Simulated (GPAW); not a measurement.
Records of electronic-structure calculations.

### Work function of Bi2Te3 quintuple layer monolayer at several levels

The cell holds 5 atoms: 3 Te and 2 Bi. Its edges and angles: a = 4.422 Å, b = 4.422 Å, c = 25.561 Å, α = 90.0°, β = 90.0°, γ = 120.0°. Vacuum lies along c.

```xyz
5
Lattice="4.4219 0.0000 0.0000 -2.2109 3.8295 0.0000 0.0000 0.0000 25.5613" Properties=species:S:1:pos:R:3
Te    0.0000    2.5530    9.0000
Bi    2.2109    1.2765   10.7183
Te    0.0000    0.0000   12.7807
Bi    0.0000    2.5530   14.8430
Te    2.2109    1.2765   16.5613
```

* method: GPAW, PAW setups; slab in vacuum (and 2 further levels or steps)
* program: GPAW 26.7.0
* settings of one run: mode pw, cutoff 400 eV, PBE, k mesh (9, 9), fermi-dirac smearing, smearing width 0.05 eV, nbands 160, dipole on, probe 6.8 Å, vac 9 Å
* cost: 9 runs, 43 min in all on 1 thread of Arm Neoverse V1, shared host (the runs of this entry)
* notes: Work functions of a gapped slab move with the place of the Fermi level in the gap; over the runs without a planted fault the highest filled level on the mesh lies 5.25 (lcao) to 5.77 eV (vdW-DF2) under the upper vacuum level. The layer’s cell and atoms come from the relaxation; spin-orbit coupling and temperature are left out.
* work function, both faces (Fermi level placed in the gap by the smearing): 4.91 eV
* ionisation energy from the upper face (highest filled level on the mesh): 5.44 eV
* electron affinity from the upper face (lowest empty Kohn-Sham level on the mesh): 4.51 eV
* dipole along the normal: -6.5e-4 e Å, near the numerical noise

With plane waves and PBE the ionisation energy from the upper face is 5.44 eV and the Kohn-Sham electron affinity 4.51 eV. The levels nearest the Fermi level on the mesh lie 0.930 eV apart, so the slab is gapped there: the smearing puts the Fermi level inside the gap, and from either face the ionisation energy is the work function plus 0.53 eV. Both are Kohn-Sham levels on the mesh, and semilocal gaps are too small, so the affinity tends to come out too large and the ionisation energy too small.

[Logs are printed without paths, hosts, clocks, repeated set-up lines and the standing remarks that a program may print on its own settings, such as how far it seeks lower states.]

[Hosts, paths, dates, database ids (printed as entryN), source tags and the programs' standing remarks are cut or masked in the printed files.]
